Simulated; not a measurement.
# One crystal, many levels of theory: ZrS2/ZrSe2 (heterobilayer), part 2 of 2

Aim: the gap of ZrS2/ZrSe2 (heterobilayer) at several levels of theory on one structure, with the time that each takes.

Density functionals, hybrids and G0W0, plane waves, PAW. Known limits of the many-body steps: finite bands, screening cutoff and k mesh; no spin-orbit coupling in G0W0.

So far. Step 4 (HSE06 on the 6×6×1 mesh): Over mesh and listed points the gap is 0.826 eV, from k = Γ to k = (0.500, 0.000, 0.000). The least direct gap found is 1.419 eV, at k = Γ. HSE06 against PBE: 0.826 − 0.195 = +0.631 eV. The runs also differ in occupations, so how much of this comes from the functional alone is not known. The program's warnings for this run: metallic iterate.

In doubt: masses and optical values from hybrid runs of this build are listed as unsure (step 6), which bears on the screening that GW takes from such a start.

### 6. G0W0@HSE06, 6×6×1 mesh, 335 empty bands, screening to 45 eV, PAW set soft_1 files

This step: G0W0 on HSE06, plane waves, PAW; PAW set soft_1.

File input.yaml:

```yaml
crystal:
  lattice:
    - [3.7013494777, 0.0, 0.0]
    - [-1.8506747389, 3.205462676, 0.0]
    - [0.0, 0.0, 41.3]
  atoms:
    - { symbol: Zr, position: [0.0, 0.0, 0.4252441365] }
    - { symbol: S, position: [0.3333333333, 0.6666666667, 0.4598859232] }
    - { symbol: S, position: [0.6666666667, 0.3333333333, 0.3905660921] }
    - { symbol: Zr, position: [0.3333333333, 0.6666666667, 0.570327652] }
    - { symbol: Se, position: [0.0, 0.0, 0.6094339079] }
    - { symbol: Se, position: [0.6666666667, 0.3333333333, 0.5313117805] }
  periodic: [true, true, false]
kpoints:
  mp_grid: { grid: [6, 6, 1] }
hamiltonian:
  xc: hse06
  pseudopotentials: { kind: paw, paw: { folder: soft_1 } }
scf:
  occupations: { method: fixed }
gw:
  n_empty_bands: 335
  ecut_chi: 45
  qp_bands: [v2, c2]
  qp_kpoints: band_edges
  screening: { model: contour_deformation }
```

Run with:

```console
> dft run input.yaml --threads 8 --pin off --max-ram 17510MiB --backend cpu --events-out ev --progress --plain --runs-dir out
```

Numbers of over 12 decimals in the logs are rounded to 6 here.

The log of the run:

```text
[...]
Crystal: 6 atoms, lattice volume = 490.005 Å³
Basis set: ecut = 420 eV, 9631 PW (Γ)
Bands: 41, of which v1, the nominal top of the filled ones, is band 34 counted from 1 (33 counted from 0)
Symmetry: 6 space group operations
[...]
k-points: 7 of 36 (time reversal used)
[...]
1    35     -4.5119    -9.7795    -4.1269   -14.5417  0.7579    -3.8641    -3.8767  root
     1    36     -4.2846    -9.9390    -4.1149   -14.5750  0.7505    -3.7554    -3.7636  root
[...]
3    33     -7.8072   -17.2696     2.1798   -15.2062  0.7440    -7.6913    -7.6908  root
     3    34     -7.1820   -17.5140     1.9916   -15.6698  0.7548    -7.0353    -7.0347  root
     3    35     -5.1239    -9.7247    -3.6547   -13.8815  0.7599    -4.6150    -4.6218  root
     3    36     -5.0471    -9.6146    -3.7678   -13.9827  0.7619    -4.4363    -4.4468  root
[key lines of the parts left out:]
Free energy (F): -21127.934974 eV
Fermi energy:    -5.950363 eV
```

Run time: 8.6 min. Hardware: 8 threads of Arm Neoverse V1, shared host; peak memory 8.7 GiB; 64 min of CPU time.

Numbers from this step:

- bands summed: 369
- plane waves in the screening matrix: 309
- G0W0 gap over the corrected points: 1.123 eV
- k of the valence top: 0, 0, 0
- k of the conduction bottom: 0, -0.5, 0
- starting gap on the mesh: 0.8265 eV
- Z at the valence top: 0.7671
- Z at the conduction bottom: 0.7599
- least direct G0W0 gap over the corrected points: 1.879 eV

Over 4 of 7 irreducible mesh points the G0W0 gap is 1.123 eV, from k = Γ to k = (0.000, -0.500, 0.000). The HSE06 gap of this run on the mesh is 0.826 eV. The two states that bound the G0W0 gap lie that far apart at the start, so the correction of the gap is 1.123 − 0.826 = +0.297 eV. G0W0@HSE06 against G0W0@PBE with 756 bands: 1.123 − 0.893 = +0.230 eV. The runs also differ in empty bands (722 and 335) and screening cutoff (eV) (75.0 and 45), so how much of this comes from the start alone is not known. The program's warnings for this run: metallic iterate.

### 7. All levels together

Each gap is the least one over the points named; times are wall times on shared hosts, not benchmarks. A G0W0 time includes the run's own self-consistent start. Runs with listed points see these and the mesh alone, so an edge that moves elsewhere is missed. Rows marked * are further runs, not shown as steps, whose inputs differ from the G0W0 step on the same start in the columns given; solver thresholds can differ too. Symmetry makes (0.500, 0.000, 0.000) and (0.000, -0.500, 0.000) one point.

| level | mesh | files, cutoff | bands summed, screening | points | gap (eV) | valence top | conduction bottom | least direct gap (eV) | time |
| --- | --- | --- | --- | --- | --- | --- | --- | --- | --- |
| PBE | 6×6×1 | soft_1 PAW, 420 eV | - | mesh and path | 0.195 | Γ | (0.500, 0.000, 0.000) | 0.659 | 7 s |
| PBE+SOC | 6×6×1 | soft_1 PAW, 420 eV | - | mesh and listed points | 0.050 | Γ | (0.500, 0.000, 0.000) | 0.529 | 24 s |
| HSE06 | 6×6×1 | soft_1 PAW, 420 eV | - | mesh and listed points | 0.826 | Γ | (0.500, 0.000, 0.000) | 1.419 | 99 s |
| G0W0@PBE* | 6×6×1 | soft_1 PAW, 420 eV | 326, 41 eV | 4 of 7 irreducible mesh points | 0.802 | Γ | (0.000, -0.500, 0.000) | 1.509 | 2.1 min |
| G0W0@PBE | 6×6×1 | soft_1 PAW, 420 eV | 756, 75 eV | 4 of 7 irreducible mesh points | 0.893 | Γ | (0.000, -0.500, 0.000) | 1.590 | 14 min |
| G0W0@HSE06 | 6×6×1 | soft_1 PAW, 420 eV | 369, 45 eV | 4 of 7 irreducible mesh points | 1.123 | Γ | (0.000, -0.500, 0.000) | 1.879 | 8.6 min |

### 8. Results

```yaml
pbe_over_mesh_and_path: 0.195 eV
pbe_soc_over_mesh_and_listed_points: 0.050 eV
hse06_over_mesh_and_listed_points: 0.826 eV
g0w0_pbe_756_bands_6x6x1_over_4_of_7_irreducible_mesh_points: 0.893 eV
g0w0_hse06_over_4_of_7_irreducible_mesh_points: 1.123 eV
known_limits: finite bands, screening cutoff and k mesh; no spin-orbit coupling in G0W0
```

**Reading.** The rows run from 0.050 eV (PBE+SOC) to 1.123 eV (G0W0@HSE06). They differ in bands and screening cutoff of G0W0 and the points over which the gap was sought as well as in level, so only pairs that share these are like for like. PBE+SOC against PBE: 0.050 − 0.195 = −0.145 eV, with the same mesh, set of files (read in its fully relativistic form for the spin-orbit run) and cutoff, and both edges at the same k points. The spin-orbit run sees mesh and listed points alone, so its gap is an upper bound: the coupling can move an edge off these points, the more so as this crystal has no centre of inversion, and the change over the zone, its sign included where it is small, is not known. The order of the bands was not checked, so with a gap cut this far they may have crossed. G0W0@PBE (756 bands, 6×6×1) moves the gap of its own start on the mesh by 0.893 − 0.194 = +0.699 eV, between the same two levels. Both edges that PBE shows over mesh and path lie at k points where levels were corrected. Levels at other points were not corrected, so a lower G0W0 gap elsewhere in the zone is not ruled out. G0W0@HSE06 moves the gap of its own start on the mesh by 1.123 − 0.826 = +0.297 eV, between the same two levels. Both edges that HSE06 shows over mesh and listed points lie at k points where levels were corrected. Levels at other points were not corrected, so a lower G0W0 gap elsewhere in the zone is not ruled out. What spin-orbit coupling does to the G0W0 levels was not computed, so no sum with the G0W0 gap is formed. For G0W0@PBE: from 326 bands and 41 eV to 756 bands and 75 eV the gap moves by 0.893 − 0.802 = +0.091 eV; bands and screening cutoff rise together, so their parts are not told apart. Two runs can't test a law of convergence, so the limit is not known. The other G0W0 rows are shown at one basis each (369 bands), so their distance from the limit is not known here. For G0W0@HSE06: the program's warnings for this run: metallic iterate. The G0W0 runs are scalar-relativistic. No pair of G0W0 runs that differ in the mesh alone is shown (6×6×1 is a supercell whose nearest images lie 22 Å apart), so the error from the mesh is not known here. G0W0 is shown with one set of atomic data (soft_1 PAW), so the error from the files is not known here.

[Paths, hosts, dates, memory and timing lines, banners, echoed tables and standing remarks are left out of the program output.]

[Logs are printed without paths, hosts, clocks, repeated set-up lines and the standing remarks that a program may print on its own settings, such as how far it seeks lower states.]

[Runs of the session that timed out or met a known fault of the program may be left out.]

[Cells called generated may have been cut or substituted from an entry of the Crystallography Open Database or the Materials Project.]

[Hosts, paths, dates, database ids (printed as entryN), source tags and the programs' standing remarks are cut or masked in the printed files.]
